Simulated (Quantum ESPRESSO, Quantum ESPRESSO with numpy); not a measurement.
# Carriers in MgI2 (invented, fluorite type), part 5 of 5

Aim: where do the bands of MgI2 (invented, fluorite type) have their extrema, how heavy are electrons and holes, and what Seebeck coefficient follows?

Quantum ESPRESSO 7.5; DFT PBE, scalar-relativistic, plane waves, GBRV ultrasoft pseudopotentials.

So far, gap on the ground-state mesh (eV): step 2 (a first look on a coarse mesh) 0.349; step 3 (relaxing the structure) 0.588. The relaxed cell has a = 7.528 Å (conventional setting).

### Step 7. Curvature at the band edges

Central differences along 13 directions give the curvature at each extremum. Two step lengths are used, which the caption names.

File bands.in:

```
&control
  verbosity = 'high'
   calculation = 'bands'
   prefix = 'x'
   outdir = './tmp'
   pseudo_dir = './pseudo'
/
&system
  nbnd = 21
   ibrav = 0
   nat = 3
   ntyp = 2
   ecutwfc = 45.0
   ecutrho = 270.0
   occupations = 'fixed'
/
&electrons
  diago_full_acc = .true.
  diago_thr_init = 1.0d-9
   conv_thr = 1.0d-12
   mixing_beta = 0.7
   electron_maxstep = 100
/
ATOMIC_SPECIES
 Mg     24.3050  Mg.upf
 I     126.9045  I.upf
CELL_PARAMETERS angstrom
     0.000000000    3.763821649    3.763821649
     3.763821649    0.000000000    3.763821649
     3.763821649    3.763821649    0.000000000
ATOMIC_POSITIONS crystal
 Mg     0.000000000   0.000000000   0.000000000
 I      0.250000000   0.250000000   0.250000000
 I      0.750000000   0.750000000   0.750000000
K_POINTS crystal
 159
   0.000000000  0.000000000  0.000000000 1
   0.000000000  0.004792247  0.004792247 1
   0.004792247  0.000000000  0.004792247 1
   0.004792247  0.004792247  0.000000000 1
   0.003388630  0.003388630  0.006777260 1
  -0.003388630  0.003388630  0.000000000 1
   0.003388630  0.006777260  0.003388630 1
  -0.003388630  0.000000000  0.003388630 1
      [... 151 more points cut here ...]
```

Run with:

```bash
OMP_NUM_THREADS=1 mpirun -n 4 pw.x -nk 4 -in bands.in > bands.out
```

The log of the run:

```text
[banner, memory and clock lines left out]
Program PWSCF v.7.5

     Atomic positions and unit cell read from directory:
     ./tmp/x.save/

     Message from routine setup:
     using ibrav=0 with symmetry is DISCOURAGED, use correct ibrav instead

     G-vector sticks info

     bravais-lattice index     =            0
     lattice parameter (alat)  =      10.0587  a.u.
     unit-cell volume          =     719.6374 (a.u.)^3
     number of atoms/cell      =            3
     number of atomic types    =            2
     number of electrons       =        24.00
     number of Kohn-Sham states=           21
     kinetic-energy cutoff     =      45.0000  Ry
     charge density cutoff     =     270.0000  Ry
     Exchange-correlation= SLA  PW   PBE  PBE
                           (   1   4   3   4   0   0   0)

     celldm(1)=  10.058724  celldm(2)=   0.000000  celldm(3)=   0.000000
     celldm(4)=   0.000000  celldm(5)=   0.000000  celldm(6)=   0.000000

     crystal axes: (cart. coord. in units of alat)
               a(1) = (   0.000000   0.707107   0.707107 )
               a(2) = (   0.707107   0.000000   0.707107 )
               a(3) = (   0.707107   0.707107   0.000000 )

     reciprocal axes: (cart. coord. in units 2 pi/alat)
               b(1) = ( -0.707107  0.707107  0.707107 )
               b(2) = (  0.707107 -0.707107  0.707107 )
               b(3) = (  0.707107  0.707107 -0.707107 )

     PseudoPot. # 1 for Mg read from file:
     ./pseudo/Mg.upf
     Pseudo is Ultrasoft, Zval = 10.0
     Using radial grid of  821 points,  7 beta functions with:
                l(1) =   0
                l(2) =   0
                l(3) =   0
                l(4) =   1
                l(5) =   1
                l(6) =   2
                l(7) =   2
     Q(r) pseudized with  8 coefficients,  rinner =    1.200   1.200   1.200
                                                       1.200   1.200

     PseudoPot. # 2 for I  read from file:
     ./pseudo/I.upf
     Pseudo is Ultrasoft + core correction, Zval =  7.0
     Using radial grid of  893 points,  6 beta functions with:
                l(1) =   0
                l(2) =   0
                l(3) =   1
                l(4) =   1
                l(5) =   2
                l(6) =   2
     Q(r) pseudized with  8 coefficients,  rinner =    1.500   1.500   1.500
                                                       1.500   1.500

     atomic species   valence    mass     pseudopotential
     Mg               10.00    24.30500     Mg( 1.00)
     I                 7.00   126.90450     I ( 1.00)

     48 Sym. Ops., with inversion, found

   Cartesian axes

     site n.     atom                  positions (alat units)
         1        Mg     tau(   1) = (   0.0000000   0.0000000   0.0000000  )
         2        I      tau(   2) = (   0.3535534   0.3535534   0.3535534  )
         3        I      tau(   3) = (   1.0606602   1.0606602   1.0606602  )

   Crystallographic axes

     site n.     atom                  positions (cryst. coord.)
         1        Mg     tau(   1) = (  0.0000000  0.0000000  0.0000000  )
         2        I      tau(   2) = (  0.2500000  0.2500000  0.2500000  )
         3        I      tau(   3) = (  0.7500000  0.7500000  0.7500000  )

     number of k points=   159
                       cart. coord. in units 2pi/alat
        k(    1) = (   0.0000000   0.0000000   0.0000000), wk =   0.0125786
        k(    2) = (   0.0067773  -0.0000000   0.0000000), wk =   0.0125786
        k(    3) = (  -0.0000000   0.0067773   0.0000000), wk =   0.0125786
        k(    4) = (   0.0000000  -0.0000000   0.0067773), wk =   0.0125786
        k(    5) = (   0.0047922   0.0047922   0.0000000), wk =   0.0125786
        k(    6) = (   0.0047922  -0.0047922   0.0000000), wk =   0.0125786
        [...]

                       cryst. coord.
        k(    1) = (   0.0000000   0.0000000   0.0000000), wk =   0.0125786
        k(    2) = (   0.0000000   0.0047922   0.0047922), wk =   0.0125786
        k(    3) = (   0.0047922   0.0000000   0.0047922), wk =   0.0125786
        k(    4) = (   0.0047922   0.0047922   0.0000000), wk =   0.0125786
        k(    5) = (   0.0033886   0.0033886   0.0067773), wk =   0.0125786
        k(    6) = (  -0.0033886   0.0033886   0.0000000), wk =   0.0125786
        [...]

     Dense  grid:    53977 G-vectors     FFT dimensions: (  54,  54,  54)

     Smooth grid:    29363 G-vectors     FFT dimensions: (  45,  45,  45)

     Dynamical RAM for                 wfc:       1.18 MB

     Dynamical RAM for     wfc (w. buffer):       1.18 MB

     Dynamical RAM for           str. fact:       1.65 MB

     Dynamical RAM for           local pot:       0.00 MB

     Dynamical RAM for          nlocal pot:       3.08 MB

     Dynamical RAM for                qrad:       3.52 MB

     Dynamical RAM for          rho,v,vnew:       6.07 MB

     Dynamical RAM for           G-vectors:       3.31 MB

     Dynamical RAM for          h,s,v(r/c):       0.08 MB

     Dynamical RAM for          <psi|beta>:       0.02 MB

     Dynamical RAM for                 psi:       2.35 MB

     Dynamical RAM for                hpsi:       2.35 MB

     Dynamical RAM for                spsi:       2.35 MB

     Dynamical RAM for      wfcinit/wfcrot:       2.36 MB

     Dynamical RAM for           addusdens:      43.24 MB

     Check: negative core charge=   -0.000002

     The potential is recalculated from file :
     ./tmp/x.save/charge-density

     Starting wfcs are   13 randomized atomic wfcs +    8 random wfcs

     Band Structure Calculation
     Davidson diagonalization with overlap

     Computing kpt #:     1  of    40 on this pool

     Computing kpt #:     2  of    40 on this pool

     Computing kpt #:     3  of    40 on this pool

     Computing kpt #:     4  of    40 on this pool

     Computing kpt #:     5  of    40 on this pool

     Computing kpt #:     6  of    40 on this pool
     c_bands:  2 eigenvalues not converged

     Computing kpt #:     7  of    40 on this pool
     c_bands:  2 eigenvalues not converged

     Computing kpt #:     8  of    40 on this pool
     c_bands:  2 eigenvalues not converged

     Computing kpt #:     9  of    40 on this pool
     c_bands:  2 eigenvalues not converged

     Computing kpt #:    10  of    40 on this pool

     Computing kpt #:    11  of    40 on this pool

     Computing kpt #:    12  of    40 on this pool

     Computing kpt #:    13  of    40 on this pool

     Computing kpt #:    14  of    40 on this pool

     Computing kpt #:    15  of    40 on this pool

     Computing kpt #:    16  of    40 on this pool

[...]
c_bands:  2 eigenvalues not converged

[...]
c_bands:  2 eigenvalues not converged

[...]
c_bands:  2 eigenvalues not converged

[...]
c_bands:  1 eigenvalues not converged

[...]
c_bands:  2 eigenvalues not converged

[...]
Computing kpt #:    33  of    40 on this pool

     Computing kpt #:    34  of    40 on this pool

     Computing kpt #:    35  of    40 on this pool

     Computing kpt #:    36  of    40 on this pool

     Computing kpt #:    37  of    40 on this pool

     Computing kpt #:    38  of    40 on this pool

     Computing kpt #:    39  of    40 on this pool

     Computing kpt #:    40  of    40 on this pool

     ethr =  1.00E-09,  avg # of iterations = 55.9

     End of band structure calculation

          k = 0.0000 0.0000 0.0000 (  3695 PWs)   bands (ev):

   -73.1980 -39.9506 -39.9506 -39.9506  -8.8039  -7.2694   1.1712   1.1712
     1.1712   3.0020   3.0020   3.0020   4.6833   7.2338   7.2338   7.2338
     9.3113   9.3113  10.6842  15.9848  15.9848

          k = 0.0068-0.0000 0.0000 (  3695 PWs)   bands (ev):

   -73.1980 -39.9506 -39.9506 -39.9506  -8.8038  -7.2695   1.1709   1.1709
     1.1717   2.9999   3.0022   3.0022   4.6849   7.2334   7.2344   7.2344
     9.3115   9.3124  10.6851  15.9793  15.9793

          k =-0.0000 0.0068 0.0000 (  3695 PWs)   bands (ev):

   -73.1980 -39.9506 -39.9506 -39.9506  -8.8038  -7.2695   1.1709   1.1709
     1.1717   2.9999   3.0022   3.0022   4.6849   7.2334   7.2344   7.2344
     9.3115   9.3124  10.6851  15.9793  15.9793

          k = 0.0000-0.0000 0.0068 (  3695 PWs)   bands (ev):

   -73.1980 -39.9506 -39.9506 -39.9506  -8.8038  -7.2695   1.1709   1.1709
     1.1717   2.9999   3.0022   3.0022   4.6849   7.2334   7.2344   7.2344
     9.3115   9.3124  10.6851  15.9793  15.9793

     [... levels at further points cut ...]
          k =-0.6680-0.0391-0.0391 (  3652 PWs)   bands (ev):

   -73.1980 -39.9506 -39.9506 -39.9506  -8.2406  -7.7467  -0.6683   0.3996
     0.4071   3.5528   3.5699   4.0548   5.2227   8.2335  10.1747  10.4503
    10.8706  11.0236  11.4446  12.7540  12.9394

     XML data file, pseudopotentials, collected wavefunctions
```

Wall time 58 s (4 MPI ranks of Arm Neoverse V1, shared host); peak memory 0.1 GiB; 3.9 min of CPU time.

This step gave:

```yaml
gap: 0.5878 eV
least_direct_gap_at_the_extrema: 1.084 eV
```

Principal masses from central differences at 0.008 and 0.03 1/Å; none where several bands meet, where no mass tensor could be fitted or where the gap at the point is too small for a parabola; 0.04 and 0.08 1/Å away from Γ, extrapolated to zero step, since the plane-wave count jumps with k. Band extrema:

| band | point | k1 | k2 | k3 | valleys in the zone | degeneracy | E - E_VBM (eV) | direct gap there (eV) | m1 (m_e) | m2 (m_e) | m3 (m_e) | DOS mass of one valley (m_e) | conductivity mass (m_e) | non-parabolicity (1/eV) |
| --- | --- | --- | --- | --- | --- | --- | --- | --- | --- | --- | --- | --- | --- | --- |
| conduction | Γ | 0 | 0 | 0 | 1 | 1 | 0.5878 | 1.681 | 0.158 | 0.158 | 0.158 | 0.158 | 0.158 | - |
| conduction | X | 0 | 0.5 | 0.5 | 3 | 1 | 1.084 | 1.084 | 0.424 | 0.424 | 1.71 | 0.674 | 0.565 | - |
| valence | X | 0 | 0.5 | 0.5 | 3 | 1 | 0 | 1.084 | 0.245 | 2.1 | 2.1 | 1.03 | 0.596 | - |

Cartesian directions of the cell. Directional masses, by row:

| band | point | branch from the edge | offset from the edge (eV) | m along 100 (m_e) | m along 010 (m_e) | m along 001 (m_e) | m along 110 (m_e) | m along 101 (m_e) | m along 011 (m_e) | m along 111 (m_e) |
| --- | --- | --- | --- | --- | --- | --- | --- | --- | --- | --- |
| conduction | Γ | 1 | 0 | 0.158 | 0.158 | 0.158 | 0.158 | 0.158 | 0.158 | 0.158 |
| conduction | X | 1 | 0 | 1.71 | 0.424 | 0.424 | 0.679 | 0.679 | 0.424 | 0.565 |
| valence | X | 1 | 0 | 0.245 | 2.1 | 2.1 | 0.439 | 0.439 | 2.1 | 0.596 |

The band alignment (eV, zero at the valence-band maximum):

|  | energy (eV) |
| --- | --- |
| conduction Γ | 0.59 |
| conduction X | 1.08 |
| valence X | 0.00 |

The refined gap is 0.588 eV, within a few meV of the value on the ground-state mesh. Spin–orbit coupling is left out, and with these heavy atoms it can move the edges and change the masses.

### Step 8. Transport from the interpolated bands

The bands are interpolated by star functions and summed on a fine mesh. With rigid bands and one relaxation time τ, the Seebeck coefficient is free of τ and the conductivities scale with it.

This step: DFT PBE, scalar-relativistic, plane waves, GBRV ultrasoft pseudopotentials (Quantum ESPRESSO with numpy post-processing).

Numbers from this step:

```
hole density-of-states mass at 300 K     : 2.17 m_e, all valleys
electron density-of-states mass at 300 K : 0.162 m_e, all valleys; rough where light
gap used                                 : 0.5878 eV
```

Rigid bands, constant relaxation time; rows that the mesh does not resolve are left out; x, y and z agree. Transport, by row, the first 40 of 47 rows:

| T (K) | doping (cm^-3, + holes) | mu - E_VBM (eV) | S x (uV/K) | sigma/tau x (1/(Ω m s)) | kappa_e/tau x (W/(m K s)) | S² sigma/tau x (W/(m K² s)) | R_H, B along z (cm³/C) | Lorenz number (1e-8 V²/K²) | conductivity mass (m_e) | minority/majority carriers | mean S with tau ~ 1/DOS (uV/K) |
| --- | --- | --- | --- | --- | --- | --- | --- | --- | --- | --- | --- |
| 300 | -1.00e21 | 1.265 | -39.5 | 5.39e19 | 3.92e14 | 8.41e10 | -0.00544 | 2.42 | 0.523 | 4.50e-23 | -9.6 |
| 300 | -3.00e20 | 1.122 | -48.6 | 2.18e19 | 1.76e14 | 5.14e10 | -0.0199 | 2.69 | 0.388 | 3.80e-20 | 63.7 |
| 300 | -1.00e20 | 0.9581 | -29 | 1.04e19 | 7.68e13 | 8.75e9 | -0.0609 | 2.46 | 0.271 | 6.40e-17 | -0.9 |
| 300 | -3.00e19 | 0.7765 | -55.5 | 3.98e18 | 2.74e13 | 1.23e10 | -0.206 | 2.29 | 0.213 | 2.40e-13 | -26.7 |
| 300 | -1.00e19 | 0.6804 | -100.8 | 1.49e18 | 9.54e12 | 1.51e10 | -0.624 | 2.13 | 0.189 | 3.00e-11 | -65.1 |
| 300 | -1.00e18 | 0.5804 | -262.2 | 1.62e17 | 9.18e11 | 1.11e10 | -6.26 | 1.89 | 0.174 | 1.40e-8 | -211.2 |
| 300 | -1.00e17 | 0.5162 | -455.7 | 1.64e16 | 9.06e10 | 3.40e9 | -62.6 | 1.85 | 0.172 | 1.70e-6 | -402 |
| 300 | 1.00e17 | 0.1728 | 800.8 | 4.52e15 | 2.50e10 | 2.90e9 | 29.9 | 1.85 | 0.624 | 1.70e-6 | 753.6 |
| 300 | 1.00e18 | 0.1132 | 602.5 | 4.52e16 | 2.50e11 | 1.64e10 | 2.99 | 1.84 | 0.624 | 1.70e-8 | 556.1 |
| 300 | 3.00e18 | 0.0846 | 508 | 1.36e17 | 7.50e11 | 3.50e10 | 0.995 | 1.85 | 0.624 | 1.90e-9 | 461.8 |
| 300 | 1.00e19 | 0.0527 | 404.8 | 4.52e17 | 2.51e12 | 7.40e10 | 0.298 | 1.85 | 0.624 | 1.70e-10 | 359.3 |
| 300 | 3.00e19 | 0.0222 | 311.6 | 1.36e18 | 7.61e12 | 1.32e11 | 0.0992 | 1.87 | 0.622 | 1.70e-11 | 267.9 |
| 300 | 1.00e20 | -0.0161 | 212.8 | 4.56e18 | 2.63e13 | 2.06e11 | 0.0295 | 1.92 | 0.618 | 1.20e-12 | 173.1 |
| 300 | 3.00e20 | -0.0645 | 131.9 | 1.38e19 | 8.49e13 | 2.39e11 | 0.00964 | 2.06 | 0.614 | 6.00e-14 | 96.1 |
| 300 | 1.00e21 | -0.1555 | 66.7 | 4.48e19 | 2.97e14 | 1.99e11 | 0.00265 | 2.21 | 0.628 | 5.30e-16 | 40.4 |
| 600 | -1.00e21 | 1.252 | -74 | 5.29e19 | 7.49e14 | 2.90e11 | -0.00543 | 2.36 | 0.533 | 7.30e-12 | 6.2 |
| 600 | -3.00e20 | 1.092 | -86.6 | 2.12e19 | 3.74e14 | 1.59e11 | -0.0204 | 2.94 | 0.398 | 5.40e-10 | 56.8 |
| 600 | -1.00e20 | 0.9345 | -71.4 | 9.94e18 | 1.66e14 | 5.07e10 | -0.0624 | 2.79 | 0.283 | 3.40e-8 | -1.2 |
| 600 | -3.00e19 | 0.7598 | -107.4 | 3.77e18 | 5.04e13 | 4.35e10 | -0.209 | 2.23 | 0.224 | 3.30e-6 | -55.9 |
| 600 | -1.00e19 | 0.6531 | -174 | 1.38e18 | 1.68e13 | 4.19e10 | -0.629 | 2.02 | 0.204 | 7.80e-5 | -121.2 |
| 600 | -3.00e18 | 0.5703 | -264.8 | 4.34e17 | 5.19e12 | 3.04e10 | -2.1 | 2 | 0.195 | 0.0013 | -209.4 |
| 600 | -1.00e18 | 0.5078 | -349.6 | 1.49e17 | 2.38e12 | 1.82e10 | -6.17 | 2.66 | 0.192 | 0.013 | -297.8 |
| 600 | -1.00e17 | 0.4151 | -337.3 | 2.97e16 | 4.01e12 | 3.37e9 | -27.1 | 22.6 | - | 0.44 | -441.8 |
| 600 | 1.00e17 | 0.3723 | 4.2 | 1.95e16 | 5.85e12 | 349000 | -25.5 | 50 | - | 0.44 | -497.3 |
| 600 | 1.00e18 | 0.2823 | 627.6 | 4.75e16 | 2.83e12 | 1.87e10 | 1.68 | 9.93 | 0.602 | 0.014 | -248.4 |
| 600 | 3.00e18 | 0.226 | 587.2 | 1.35e17 | 2.25e12 | 4.67e10 | 0.881 | 2.77 | 0.626 | 0.0015 | 292.4 |
| 600 | 1.00e19 | 0.1633 | 490.3 | 4.48e17 | 5.02e12 | 1.08e11 | 0.277 | 1.87 | 0.629 | 1.40e-4 | 415.9 |
| 600 | 3.00e19 | 0.1051 | 396.7 | 1.34e18 | 1.44e13 | 2.12e11 | 0.0924 | 1.79 | 0.629 | 1.50e-5 | 346.7 |
| 600 | 1.00e20 | 0.0378 | 294.9 | 4.48e18 | 4.84e13 | 3.89e11 | 0.0275 | 1.8 | 0.63 | 1.20e-6 | 248.8 |
| 600 | 3.00e20 | -0.0331 | 205.6 | 1.34e19 | 1.48e14 | 5.64e11 | 0.00897 | 1.85 | 0.633 | 1.00e-7 | 162.2 |
| 600 | 1.00e21 | -0.1406 | 118.5 | 4.30e19 | 5.16e14 | 6.04e11 | 0.00245 | 2 | 0.655 | 3.90e-9 | 82.6 |
| 900 | -1.00e21 | 1.23 | -100.8 | 5.12e19 | 1.05e15 | 5.20e11 | -0.00548 | 2.27 | 0.55 | 5.90e-8 | 26.9 |
| 900 | -3.00e20 | 1.05 | -122.5 | 2.03e19 | 5.43e14 | 3.04e11 | -0.021 | 2.97 | 0.417 | 2.00e-6 | 37.2 |
| 900 | -1.00e20 | 0.8897 | -124.3 | 9.11e18 | 2.52e14 | 1.41e11 | -0.0653 | 3.08 | 0.309 | 4.70e-5 | -17 |
| 900 | -3.00e19 | 0.7232 | -165 | 3.41e18 | 8.17e13 | 9.30e10 | -0.216 | 2.66 | 0.248 | 0.0014 | -86.8 |
| 900 | -1.00e19 | 0.6057 | -229.2 | 1.27e18 | 3.57e13 | 6.66e10 | -0.627 | 3.13 | 0.226 | 0.018 | -163.2 |
| 900 | -3.00e18 | 0.5123 | -257.4 | 4.89e17 | 3.72e13 | 3.24e10 | -1.59 | 8.45 | - | 0.17 | -244.1 |
| 900 | -1.00e18 | 0.4671 | -198.4 | 3.18e17 | 4.98e13 | 1.25e10 | -2.17 | 17.4 | - | 0.52 | -286.5 |
| 900 | -1.00e17 | 0.444 | -125.3 | 2.69e17 | 5.75e13 | 4.22e9 | -2.27 | 23.8 | - | 0.94 | -307.4 |
| 900 | 1.00e17 | 0.4388 | -104.1 | 2.60e17 | 5.91e13 | 2.82e9 | -2.26 | 25.2 | - | 0.94 | -311.8 |

Mean of the diagonal. Table of Seebeck coefficient by p-type doping:

| p-type doping (cm^-3) | 300 K (μV/K) | 600 K (μV/K) | 900 K (μV/K) |
| --- | --- | --- | --- |
| 1.0e17 | 801 | 4.2 | -104 |
| 1.0e18 | 602 | 628 | 6.9 |
| 3.0e18 | 508 | 587 | 247 |
| 1.0e19 | 405 | 490 | 470 |
| 3.0e19 | 312 | 397 | 440 |
| 1.0e20 | 213 | 295 | 345 |
| 3.0e20 | 132 | 206 | 255 |
| 1.0e21 | 66.7 | 118 | 162 |

The density of states by energy, zero at the valence-band maximum; read off at these points:

| energy (eV) | density of states (states/eV/cell) |
| --- | --- |
| -1.50 | 2.47 |
| -1.40 | 2.52 |
| -1.30 | 2.69 |
| -1.20 | 2.62 |
| -1.10 | 3.23 |
| -1.00 | 3.28 |
| -0.90 | 3.28 |
| -0.80 | 3.41 |
| -0.70 | 3.37 |
| -0.60 | 3.01 |
| -0.52 | 3.35 |
| -0.50 | 2.88 |
| -0.40 | 1.98 |
| -0.30 | 1.37 |
| -0.20 | 1.34 |
| -0.10 | 0.759 |
| 0.00 | 0.059 |
| 0.10 | 0 |
| 0.20 | 0 |
| 0.30 | 0 |
| 0.40 | 0 |
| 0.50 | 0 |
| 0.60 | 0.00400 |
| 0.70 | 0.0170 |
| 0.80 | 0.033 |
| 0.90 | 0.033 |
| 1.00 | 0.067 |
| 1.10 | 0.244 |
| 1.20 | 0.546 |
| 1.30 | 0.81 |
| 1.40 | 1.13 |
| 1.50 | 1.27 |
| 1.60 | 1.38 |
| 1.70 | 1.44 |
| 1.80 | 1.60 |
| 1.90 | 2.14 |
| 1.94 | 2.26 |
| 2.00 | 2.12 |

The hot, lightly doped rows show conduction by both carriers. Its onset is set by the gap, which a semilocal level does not get right.

Settings: bands on 14×14×14 points, 692 star functions (5 a point), sums on 90×90×90; no shift of the gap.

The thermal density-of-states mass of electrons, 0.16 mₑ, agrees with 0.16 mₑ from the curvature and the valley count.

### Step 9. Outcome

```
gap                                                      : 0.588 eV, indirect
valence-band maximum                                     : X
conduction-band minimum                                  : Γ
electron masses (mₑ)                                     : 0.158, 0.158, 0.158
hole masses (mₑ)                                         : 0.245, 2.1, 2.1
hole valleys                                             : 3
Seebeck coefficient at 300 K, n-type 1e19 cm⁻³ (x, y, z) : -101, -101, -101 µV/K
Seebeck coefficient at 300 K, p-type 1e19 cm⁻³ (x, y, z) : 405, 405, 405 µV/K
```

What this shows: MgI2 (invented, fluorite type) has an indirect gap of 0.59 eV at this level, from X to Γ, with conductivity masses of 0.16 mₑ (from the curvature) for electrons and 0.60 mₑ for holes. The conduction valley is nearly isotropic. At 1e20 cm⁻³ and 300 K the power factor over τ is larger for holes, by a factor of 24; equal relaxation times are assumed, which favours heavy bands. At low doping and high temperature, carriers excited across this gap cut the Seebeck coefficient and raise the Lorenz number. Between 1e17 and 1e18 cm⁻³ the Seebeck coefficient of holes falls by 198 µV/K, the (k/e) ln 10 = 198 µV/K a decade of a non-degenerate gas. Semilocal functionals usually give gaps that are too small, and light masses that are too light along with them. Spin–orbit coupling is left out, which can shift and split bands of the heavier elements. The structure was built on a prototype and is not known to exist; its stability against other structures was not tested. A zone-centre mode is imaginary: this structure is unstable and would distort. An elastic constant combination is negative: this structure is mechanically unstable.

[Launcher and loader lines and one remark on files are left out of these logs.]

[Logs are printed without paths, hosts, clocks, repeated set-up lines and the standing remarks that a program may print on its own settings, such as how far it seeks lower states.]

[Hosts, paths, dates, database ids (printed as entryN), source tags and the programs' standing remarks are cut or masked in the printed files.]
